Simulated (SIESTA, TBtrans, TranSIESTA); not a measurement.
# Green-function transport: 5 layers of LiF(001) between Ag(100) leads, part 3 of 6

Aim: the current through 5 layers of LiF(001) between Ag(100) leads as the bias grows, with the potential solved under bias. The current runs along the third cell vector; the first and last atoms are layers of the leads.

SIESTA 5.4.2, TranSIESTA 5.4.2 and TBtrans 5.4.2; PBEsol, numerical atomic orbitals (SZP), PseudoDojo norm-conserving files converted to PSML; Green functions with half-infinite leads (the session's first sound run).

So far. Step 2 (One principal layer of the lead): SIESTA lists orbital radii in bohr. The longest on the lead's atoms, 6.83 bohr, is 3.61 Å, so two such orbitals overlap up to 7.23 Å; the nearest atoms of layers two apart are 10.58 Å apart. The projectors of the pseudopotentials let the Hamiltonian reach a little farther than the overlap. Step 3 (Self-consistent junction, 0 V): The open region is not held to a fixed charge; it ends 9.4e-5 electron under neutrality, which is small.

## (4) T(E) at 0 V

This step: PBEsol, numerical atomic orbitals (SZP), PseudoDojo norm-conserving files converted to PSML; open system by non-equilibrium Green functions (TBtrans 5.4.2).

With the Hamiltonian fixed, the transmission follows on an energy grid along the real axis; no further self-consistency is needed.

TBT.fdf reads:

```
TS.Voltage 0 eV
%block TBT.k
  18 0 0 0.0
  0 18 0 0.0
  0 0 1 0.0
%endblock TBT.k
%block TBT.Contour.line
  from -1.02 eV to 1.02 eV
  delta 0.04 eV
  method mid-rule
%endblock TBT.Contour.line
TBT.T.Bulk true
TBT.DOS.Gf true
TBT.T.Eig 0
TBT.Elecs.Eta 0.0001 eV
%include DEV.fdf
```

The run is started by

```console
$ OMP_NUM_THREADS=1 mpirun -n 8 tbtrans TBT.fdf > main.tbt0.out
```

The log of the run:

```text
[set-up: chosen lines alone; mixer, timer, moment and ruler lines and repeats of a warning are left out throughout]
                           *  WELCOME TO TBtrans  *
reinit: Reading from file TBT.fdf
reinit: System Label: DEV
tbt: Number of transport k-points = 164
tbt: Electronic temperature (reference)             =  300.0000 K
tbt: No applied bias
tbt:           >> Electrodes <<
tbt: >> Left
tbt:   Chemical shift                               =    0.000000 eV
tbt:   Electronic temperature                       =  300.000000 K
tbt:   Electrode self-energy imaginary Eta          =  0.1000E-03 eV
tbt: >> Right
tbt:   Chemical shift                               =    0.000000 eV
tbt:   Electronic temperature                       =  300.000000 K
tbt:   Electrode self-energy imaginary Eta          =  0.1000E-03 eV
ts:              >> TBtrans contour <<
 Left principal cell is perfect!
 Right principal cell is perfect!
Region (15): [A]-device
  [ 5 -- 19 ]
  [ 1 -- 4 ]
  [ 20 -- 23 ]
  [ 16 -- 19 ]
Region (4): [TRI] device region
tbt: [memory] sum of electrode and sparse: 4.569 MB
tbt: Estimated file size of DEV.TBT.nc: 7.731 MB
[...]
Currents (ensure entire Fermi function window):
Left -> Right, V [V] / I [A]:  0.00000     V /  0.00000     A
Left -> Right, V [V] / P [W]:  0.00000     V /  0.00000     W
```

It took 22 s on 8 MPI ranks of AMD EPYC 7B13 (Zen 3), shared host; peak memory 0.41 GiB.

Numbers from this step:

| Item | Value |
| --- | --- |
| transmission at the Fermi level | 1.60e-7 |
| open channels of the lead | 0.9041 |
| conductance | 1.61e-7 G₀ |
| conductance per area | 1.45e8 S/m² |

One spin. Table of transmission by energy, zero at the Fermi level:

```csv
energy (eV),transmission
-1.000,2.0e-7
-0.920,1.9e-7
-0.880,1.8e-7
-0.800,1.7e-7
-0.720,1.7e-7
-0.640,1.6e-7
-0.600,1.6e-7
-0.520,1.5e-7
-0.440,1.6e-7
-0.360,1.6e-7
-0.320,1.6e-7
-0.240,1.6e-7
-0.160,1.6e-7
-0.120,1.6e-7
-0.040,1.6e-7
0.000,1.6e-7
0.040,1.6e-7
0.120,1.7e-7
0.160,1.8e-7
0.240,1.9e-7
0.320,2.1e-7
0.360,2.1e-7
0.440,1.9e-7
0.480,2.3e-5
0.520,2.1e-7
0.600,2.3e-7
0.640,2.4e-7
0.720,2.8e-7
0.800,3.0e-7
0.880,3.6e-7
0.920,4.0e-7
1.000,5.1e-7
```

At the mean Fermi level; k in fractions of b1, b2. Transmission by k, the first 40 of 164 rows:

```csv
k1,k2,weight,t
-0.4444,0,0.006173,2.57e-8
-0.3889,0,0.006173,5.88e-7
-0.3333,0,0.006173,6.17e-7
-0.2778,0,0.006173,8.85e-8
-0.2222,0,0.006173,6.46e-8
-0.1667,0,0.006173,1.56e-7
-0.1111,0,0.006173,2.30e-8
-0.05556,0,0.006173,1.25e-6
0,0,0.003086,2.66e-6
0.5,0,0.003086,5.70e-11
-0.4444,0.05556,0.006173,1.73e-8
-0.3889,0.05556,0.006173,5.11e-7
-0.3333,0.05556,0.006173,5.75e-7
-0.2778,0.05556,0.006173,1.04e-7
-0.2222,0.05556,0.006173,4.33e-8
-0.1667,0.05556,0.006173,1.72e-7
-0.1111,0.05556,0.006173,1.47e-9
-0.05556,0.05556,0.006173,5.07e-7
0,0.05556,0.006173,1.25e-6
0.05556,0.05556,0.006173,5.07e-7
0.1111,0.05556,0.006173,1.47e-9
0.1667,0.05556,0.006173,1.72e-7
0.2222,0.05556,0.006173,4.33e-8
0.2778,0.05556,0.006173,1.04e-7
0.3333,0.05556,0.006173,5.75e-7
0.3889,0.05556,0.006173,5.11e-7
0.4444,0.05556,0.006173,1.73e-8
0.5,0.05556,0.006173,4.35e-12
-0.4444,0.1111,0.006173,3.20e-9
-0.3889,0.1111,0.006173,3.33e-7
-0.3333,0.1111,0.006173,4.47e-7
-0.2778,0.1111,0.006173,1.39e-7
-0.2222,0.1111,0.006173,5.62e-9
-0.1667,0.1111,0.006173,1.46e-7
-0.1111,0.1111,0.006173,1.19e-7
-0.05556,0.1111,0.006173,1.47e-9
0,0.1111,0.006173,2.30e-8
0.05556,0.1111,0.006173,1.47e-9
0.1111,0.1111,0.006173,1.19e-7
0.1667,0.1111,0.006173,1.46e-7
```

Mulliken DOS an atom, one spin over height of the atomic layer and energy from the Fermi level.

Values in states/eV, 22 rows by 10 columns, each cell a mean:
```
0.10 0.15 0.01 0.00 0.00 0.00 0.01 0.15 0.11 0.11
0.10 0.14 0.01 0.00 0.00 0.00 0.01 0.14 0.11 0.12
0.09 0.13 0.01 0.00 0.00 0.00 0.01 0.13 0.10 0.11
0.10 0.14 0.01 0.00 0.00 0.00 0.01 0.14 0.11 0.12
0.09 0.14 0.01 0.00 0.00 0.00 0.01 0.14 0.11 0.12
0.09 0.15 0.01 0.00 0.00 0.00 0.03 0.50 0.22 0.25
0.09 0.14 0.01 0.00 0.00 0.00 0.01 0.17 0.11 0.12
0.09 0.14 0.01 0.00 0.00 0.00 0.01 0.14 0.10 0.11
0.09 0.14 0.01 0.00 0.00 0.00 0.01 0.14 0.11 0.11
0.10 0.14 0.01 0.00 0.00 0.00 0.01 0.14 0.11 0.11
0.10 0.13 0.01 0.00 0.00 0.00 0.01 0.13 0.11 0.11
0.10 0.13 0.01 0.00 0.00 0.00 0.01 0.13 0.11 0.12
0.11 0.14 0.01 0.00 0.00 0.00 0.01 0.14 0.13 0.13
0.11 0.14 0.01 0.00 0.00 0.00 0.01 0.14 0.13 0.13
0.13 0.14 0.01 0.00 0.00 0.00 0.01 0.14 0.14 0.14
0.13 0.14 0.01 0.00 0.00 0.00 0.01 0.14 0.15 0.15
0.12 0.13 0.01 0.00 0.00 0.00 0.01 0.13 0.13 0.16
0.09 0.12 0.01 0.00 0.00 0.00 0.01 0.12 0.10 0.10
0.09 0.12 0.01 0.00 0.00 0.00 0.01 0.12 0.10 0.09
0.09 0.12 0.01 0.00 0.00 0.00 0.01 0.12 0.10 0.09
0.09 0.12 0.01 0.00 0.00 0.00 0.01 0.12 0.10 0.10
0.10 0.12 0.01 0.00 0.00 0.00 0.01 0.12 0.11 0.10
```
Columns: height of the atomic layer (Å) from 9.34 to 29.2 (not evenly spaced); rows upwards: energy from the Fermi level (eV) from -1 to 1.

One spin. The open channels of the lead by energy, zero at the Fermi level:

energy (eV), open channels of the lead and a bar from the least value:
```
   -1.000       0.79 
   -0.920       0.79 
   -0.880       0.79 
   -0.800       0.79 
   -0.720       0.82 ####
   -0.640       0.82 ####
   -0.600       0.82 ####
   -0.520       0.87 ###########
   -0.440       0.87 ###########
   -0.360       0.89 ##############
   -0.320       0.89 ##############
   -0.240       0.90 ################
   -0.160       0.93 ###################
   -0.120       0.93 ###################
   -0.040       0.90 ################
    0.000       0.90 ################
    0.040       0.90 ################
    0.120       0.93 ###################
    0.160       0.93 ###################
    0.240       0.93 ###################
    0.320       0.95 #######################
    0.360       0.95 #######################
    0.440       0.95 #######################
    0.520       0.95 #######################
    0.600       0.97 #########################
    0.640       0.99 ############################
    0.720       0.97 #########################
    0.800       0.97 #########################
    0.880       0.97 #########################
    0.920       0.98 ##########################
    1.000       1.00 ##############################
```

One spin; device region. Table of density of states, device by energy, zero at the Fermi level; read off at these points:

```csv
energy (eV),"density of states, device (states/eV)"
-1.000,0.593
-0.960,0.588
-0.880,0.572
-0.840,0.564
-0.800,0.556
-0.720,0.550
-0.680,0.552
-0.640,0.550
-0.560,0.610
-0.520,0.718
-0.440,0.730
-0.400,0.756
-0.360,0.753
-0.280,0.711
-0.240,0.677
-0.200,0.691
-0.120,0.678
-0.080,0.656
-0.040,0.632
0.000,0.624
0.040,0.617
0.080,0.631
0.120,0.633
0.200,0.627
0.240,0.622
0.280,0.623
0.360,0.620
0.400,0.613
0.440,0.609
0.480,2.36
0.520,0.615
0.560,0.617
0.640,0.686
0.680,0.663
0.720,0.653
0.800,0.625
0.840,0.642
0.880,0.651
0.960,0.670
1.000,0.699
```

The conductance is 1.6e-7 G0. By hand: With G0 = 2e²/h = 77.48 µS, G = 1.6e-7 × 77.48 µS = 1.2e-5 µS, a resistance of 80.2 GΩ a cell. Per area that is a resistance of 6906 Ω µm². The largest transmission lies at normal incidence, 2.7e-6.

## (5) Self-consistent junction under bias, bias 0.2 V

This step: PBEsol, numerical atomic orbitals (SZP), PseudoDojo norm-conserving files converted to PSML; open system by non-equilibrium Green functions (TranSIESTA 5.4.2).

The lower lead's level is set to +0.1 eV and the upper one's to -0.1 eV. The run starts from the density of the voltage before, since a large jump in bias often fails to converge.

DEV.fdf reads:

```
SystemLabel DEV
NumberOfAtoms 23
NumberOfSpecies 3
%block ChemicalSpeciesLabel
  1 47 Ag
  2 9 F
  3 3 Li
%endblock ChemicalSpeciesLabel
LatticeConstant 1.0 Ang
%block LatticeVectors
  2.934493 0.000000 0.000000
  0.000000 2.934493 0.000000
  0.000000 0.000000 38.500000
%endblock LatticeVectors
AtomicCoordinatesFormat Ang
%block AtomicCoordinatesAndAtomicSpecies
  0.000000 0.000000 1.037500 1
  1.467247 1.467247 3.112500 1
  0.000000 0.000000 5.187500 1
  1.467247 1.467247 7.262500 1
  0.000000 0.000000 9.337500 1
  1.467247 1.467247 11.412500 1
  1.467247 1.467247 14.112500 2
  0.000000 0.000000 14.112500 3
  0.000000 0.000000 16.162500 2
  1.467247 1.467247 16.162500 3
  1.467247 1.467247 18.212500 2
  0.000000 0.000000 18.212500 3
  0.000000 0.000000 20.262500 2
  1.467247 1.467247 20.262500 3
  1.467247 1.467247 22.312500 2
  0.000000 0.000000 22.312500 3
  1.467247 1.467247 25.012500 1
  0.000000 0.000000 27.087500 1
  1.467247 1.467247 29.162500 1
  0.000000 0.000000 31.237500 1
  1.467247 1.467247 33.312500 1
  0.000000 0.000000 35.387500 1
  1.467247 1.467247 37.462500 1
%endblock AtomicCoordinatesAndAtomicSpecies
XC.Functional GGA
XC.Authors PBEsol
PAO.BasisSize SZP
PAO.EnergyShift 0.01 Ry
PAO.SplitNorm 0.15
Mesh.Cutoff 300 Ry
ElectronicTemperature 300 K
Spin non-polarized
MaxSCFIterations 120
SCF.MustConverge true
SCF.DM.Tolerance 0.002
SCF.H.Tolerance 0.03 eV
TS.SCF.DM.Tolerance 0.0001
TS.SCF.H.Tolerance 3.675e-04 Ry
SCF.Mixer.Method Pulay
SCF.Mixer.Weight 0.05
SCF.Mixer.History 4
WriteMullikenPop 1
PAO.Polarization.NonPerturbative true
%block kgrid.MonkhorstPack
  10 0 0 0.0
  0 10 0 0.0
  0 0 2 0.0
%endblock kgrid.MonkhorstPack
%block TS.Elecs
  Left
  Right
%endblock TS.Elecs
%block TS.Elec.Left
  HS ELEC.TSHS
  DM-init bulk
  chemical-potential Left
  semi-inf-direction -A3
  electrode-position 1
  bulk true
  Eta 0.0001 eV
  Out-of-core true
  tbt.Out-of-core false
%endblock TS.Elec.Left
%block TS.Elec.Right
  HS ELEC.TSHS
  DM-init bulk
  chemical-potential Right
  semi-inf-direction +A3
  electrode-position end -1
  bulk true
  Eta 0.0001 eV
  Out-of-core true
  tbt.Out-of-core false
%endblock TS.Elec.Right
%block TS.ChemPots
  Left
  Right
%endblock TS.ChemPots
%block TS.ChemPot.Left
  mu V/2
  contour.eq
    begin
      C-Left
      T-Left
    end
%endblock TS.ChemPot.Left
%block TS.Contour.C-Left
  part circle
  from -110.0 eV + V/2 to -10 kT + V/2
  points 40
  method g-legendre
%endblock TS.Contour.C-Left
%block TS.Contour.T-Left
  part tail
  from prev to inf
  points 10
  method g-fermi
%endblock TS.Contour.T-Left
%block TS.ChemPot.Right
  mu -V/2
  contour.eq
    begin
      C-Right
      T-Right
    end
%endblock TS.ChemPot.Right
%block TS.Contour.C-Right
  part circle
  from -110.0 eV - V/2 to -10 kT - V/2
  points 40
  method g-legendre
%endblock TS.Contour.C-Right
%block TS.Contour.T-Right
  part tail
  from prev to inf
  points 10
  method g-fermi
%endblock TS.Contour.T-Right
TS.Elecs.Neglect.Principal true
TS.Contours.Eq.Pole 2.5 eV
%block TS.Contours.nEq
  neq
%endblock TS.Contours.nEq
%block TS.Contour.nEq.neq
  part line
  from -|V|/2 - 5 kT to |V|/2 + 5 kT
  delta 0.02 eV
  method mid-rule
%endblock TS.Contour.nEq.neq
Diag.ParallelOverK true
SaveElectrostaticPotential true
DM.UseSaveDM true
SolutionMethod transiesta
TS.Voltage 0.2 eV
TS.SCF.dQ.Converge false
TS.Contours.nEq.Eta 0.005 eV
```

The run is started by

```console
$ OMP_NUM_THREADS=1 mpirun -n 8 siesta DEV.fdf > main.scf0.2.out
```

The log of the run:

```text
[set-up: chosen lines alone; mixer, timer, moment and ruler lines and repeats of a warning are left out throughout]
                           *  WELCOME TO SIESTA  *
reinit: Reading from file DEV.fdf
reinit: System Label: DEV
Semicore shell(s) with  8 electrons included in the valence for Ag
Semicore shell(s) with  2 electrons included in the valence for Li
# WARNING: This information might be incomplete!
siesta: System type = bulk
initatomlists: Number of atoms, orbitals, and projectors:     23   239   339
redata: Spin configuration                          = none
redata: Mesh Cutoff                                 =   300.0000 Ry
redata: Max. number of SCF Iter                     =      120
Total number of electrons:   297.000000
siesta: k-grid: Number of k-points = 116
Electrode: Left has very few k-points in the semi-infinite direction, at least 20 is recommended.
ts: Voltage                                         =    0.2000 Volts
ts: Electronic temperature                          =  300.000000 K
ts: Solution method                                 =    BTD
ts:           >> Electrodes <<
ts: >> Left
ts:   Semi-infinite direction for electrode         = negative wrt. E3
ts:   Chemical shift                                =    0.100000 eV
ts:   Electronic temperature                        =  300.000000 K
ts:   Bulk H, S in electrode region                 =    T
ts: >> Right
ts:   Semi-infinite direction for electrode         = positive wrt. E3
ts:   Chemical shift                                =   -0.100000 eV
ts:   Electronic temperature                        =  300.000000 K
ts:   Bulk H, S in electrode region                 =    T
ts:            >> Residual contour <<
ts:    Number of poles                              =   16
ts:    Number of poles                              =   16
ts:          >> Equilibrium contour <<
ts:         >> non-Equilibrium contour <<
 Left principal cell is perfect!
 Right principal cell is perfect!
Attempting to read DM, EDM from TSDE file... Succeeded...
                     *  WELCOME TO TRANSIESTA  *
InitMesh: MESH = 32 x 32 x 432 = 442368
InitMesh: Mesh cutoff (required, used) =   300.000   328.652 Ry
[...]
transiesta: Charge distribution, target =    297.00000
Total charge                  [Q]  :    296.99969
Device                        [D]  :    144.47473
Left                          [E1] :    75.46058
Left                 / device [C1] :     0.52555
Right                         [E2] :    75.46058
Right                / device [C2] :     0.53883
Other                         [O]  :      0.53942
Excess charge                [dQ]  : -3.08530E-04
ts-q:         D        E1        C1        E2        C2         dQ
ts-q:   144.461    75.461     0.539    75.461     0.527 -0.131E-01
[...]
iscf     Eharris(eV)        E_KS(eV)     FreeEng(eV)     dDmax    Ef(eV) dHmax(eV)
ts-scf:    1   -70109.422881   -70110.028833   -70110.028833  0.003766 -3.072644  5.435434
ts-q:   144.567    75.461     0.438    75.461     0.607  0.728E-01
ts-scf:    2   -70089.926019   -70104.489781   -70104.489781  0.030768 -3.072644 25.322198
ts-q:   144.500    75.461     0.528    75.461     0.539  0.273E-01
ts-scf:    3   -70110.426022   -70110.484835   -70110.484835  0.027103 -3.072644  0.889516
ts-q:   144.481    75.461     0.525    75.461     0.537  0.344E-02
ts-scf:    4   -70110.192256   -70110.328391   -70110.328391  0.000901 -3.072644  0.353260
ts-q:   144.480    75.461     0.526    75.461     0.539  0.557E-02
ts-scf:    5   -70110.421746   -70110.376145   -70110.376145  0.000431 -3.072644  0.213467
ts-q:   144.475    75.461     0.526    75.461     0.539 -0.400E-03
ts-scf:    6   -70110.319129   -70110.345388   -70110.345388  0.000253 -3.072644  0.035381
ts-q:   144.475    75.461     0.526    75.461     0.539  0.402E-03
ts-scf:    7   -70110.357825   -70110.351909   -70110.351909  0.000098 -3.072644  0.036402
ts-q:   144.475    75.461     0.526    75.461     0.539 -0.160E-03
ts-scf:    8   -70110.343798   -70110.347666   -70110.347666  0.000050 -3.072644  0.021197
ts-q:   144.475    75.461     0.526    75.461     0.539 -0.131E-03
ts-scf:    9   -70110.347125   -70110.347400   -70110.347400  0.000080 -3.072644  0.004546
SCF Convergence by DM+H criterion
max |DM_out - DM_in|         :     0.0000799134
max |H_out - H_in|      (eV) :     0.0045464623
     Q(TS) - Q(dev)          :    -0.0001305199
SCF cycle converged after 9 iterations
[...]
siesta: E_KS(eV) =           -59103.5594
[...]
Max    0.653128    constrained
[...]
Max    0.653128    constrained
[...]
transiesta: Charge distribution, target =    297.00000
Total charge                  [Q]  :    296.99987
Device                        [D]  :    144.47482
Left                          [E1] :    75.46058
Left                 / device [C1] :     0.52561
Right                         [E2] :    75.46058
Right                / device [C2] :     0.53886
Other                         [O]  :      0.53942
Excess charge                [dQ]  : -1.30520E-04
[...]
siesta: Final energy (eV):
siesta:  Band Struct. =   -9078.603170
siesta:       Kinetic =   21573.216031
siesta:       Hartree =   61860.824841
siesta:         Edftu =       0.000000
siesta:       Eso     =       0.000000
siesta:    Ext. field =       0.000000
siesta:         Exch. =   -8540.418678
siesta:         Corr. =    -549.587361
siesta:     Bulk bias =       0.000000
siesta:   Exch.-corr. =   -9090.006039
siesta:  Ion-electron = -146415.655988
siesta:       Ion-ion =   12968.061763
siesta:       Ekinion =       0.000000
siesta: D3 dispersion =       0.000000
siesta:         Total =  -59103.559392
ts:         E-dN  =      -1.945284
ts:     Band Stru =   -4095.837694
ts:       Kinetic =   10116.675372
ts:      Ion-elec = -145965.903337
ts:         Total =  -70110.347400
siesta:         Fermi =      -3.072644
siesta: Atomic forces (eV/Ang):
siesta:      1    0.000001    0.000001   -0.032372
siesta:      2   -0.000001   -0.000001    0.001456
siesta:      3    0.000001    0.000001   -0.059381
siesta:      4   -0.000001   -0.000001   -0.057535
siesta:      5    0.000001    0.000001    0.235620
siesta:      6   -0.000001   -0.000001   -0.653128
siesta:      7   -0.000001   -0.000001    0.178370
siesta:      8    0.000000    0.000000    0.044786
siesta:      9    0.000001   -0.000003    0.071047
siesta:     10   -0.000000    0.000003    0.058760
siesta:     11    0.000011    0.000011    0.022614
siesta:     12    0.000000    0.000001   -0.019346
siesta:     13    0.000001    0.000001   -0.026137
siesta:     14   -0.000000   -0.000001   -0.096274
siesta:     15   -0.000001   -0.000001   -0.133085
siesta:     16    0.000000    0.000000   -0.075558
siesta:     17   -0.000001   -0.000001    0.646614
siesta:     18    0.000001    0.000001   -0.157635
siesta:     19   -0.000002   -0.000002    0.027274
siesta:     20    0.000001    0.000001    0.001049
siesta:     21   -0.000001   -0.000001    0.017489
siesta:     22    0.000001    0.000001   -0.000733
siesta:     23   -0.000002   -0.000002   -0.032114
siesta: ----------------------------------------
siesta:    Tot    0.000008    0.000008   -0.038219
[...]
WARNING: BASIS_ENTHALPY and BASIS_HARRIS_ENTHALPY files are deprecated. They will be removed in future releases.
[...]
Mulliken Atomic Populations:
Atom #   charge [q] valence [e]  Species
     1    -0.000000   19.000000  Ag
     2    -0.000000   19.000000  Ag
     3     0.000481   18.999519  Ag
     4     0.006427   18.993573  Ag
     5    -0.043437   19.043437  Ag
     6     0.068128   18.931872  Ag
     7    -0.299340    7.299340  F
     8     0.268591    2.731409  Li
     9    -0.331094    7.331094  F
    10     0.330773    2.669227  Li
    11    -0.331650    7.331650  F
    12     0.329232    2.670768  Li
    13    -0.331086    7.331086  F
    14     0.330945    2.669055  Li
    15    -0.299024    7.299024  F
    16     0.268813    2.731187  Li
    17     0.068851   18.931149  Ag
    18    -0.032642   19.032642  Ag
    19    -0.004117   19.004117  Ag
    20     0.000303   18.999697  Ag
    21    -0.000026   19.000026  Ag
    22     0.000000   19.000000  Ag
    23     0.000000   19.000000  Ag
--------------------
 Total     0.000131
[...]
Job completed
Job completed
```

Run time: 56 s. Hardware: 8 MPI ranks; peak memory 1.6 GiB.

Numbers from this step:

| Property | Result |
| --- | --- |
| excess charge of the open region | -1.31e-4 e |

Electrostatic, planar mean. Potential energy less that at 0 V, bias 0.2 V against z:

z (Å), potential energy less that at 0 V, bias 0.2 V (eV) and a bar from the least value:
```
        0      0.100 ##############################
        2      0.100 ##############################
        4      0.100 ##############################
        6      0.100 ##############################
        8      0.099 ##############################
       10      0.096 #############################
       12      0.098 ##############################
       14      0.073 ##########################
       16      0.039 #####################
       18      0.002 ################
       20     -0.035 ##########
       22     -0.071 #####
       24     -0.099 #
       26     -0.101 
       28     -0.104 
       30     -0.102 
       32     -0.101 
       34     -0.101 
       36     -0.101 
       38     -0.100
```

The open region is not held to a fixed charge; it ends 1.3e-4 electron under neutrality, which is small. Between means over 1.5 Å inside either lead (below z = 11.4 and above 27.1 Å) the potential energy changes by 100 % of the bias.

(Part 3 of 6 ends here.)

[Logs are printed without paths, hosts, clocks, repeated set-up lines and the standing remarks that a program may print on its own settings, such as how far it seeks lower states.]

[Hosts, paths, dates, database ids (printed as entryN), source tags and the programs' standing remarks are cut or masked in the printed files.]

[The hand estimate by Mott's formula is printed only where it lies within 25 % of the full integral.]
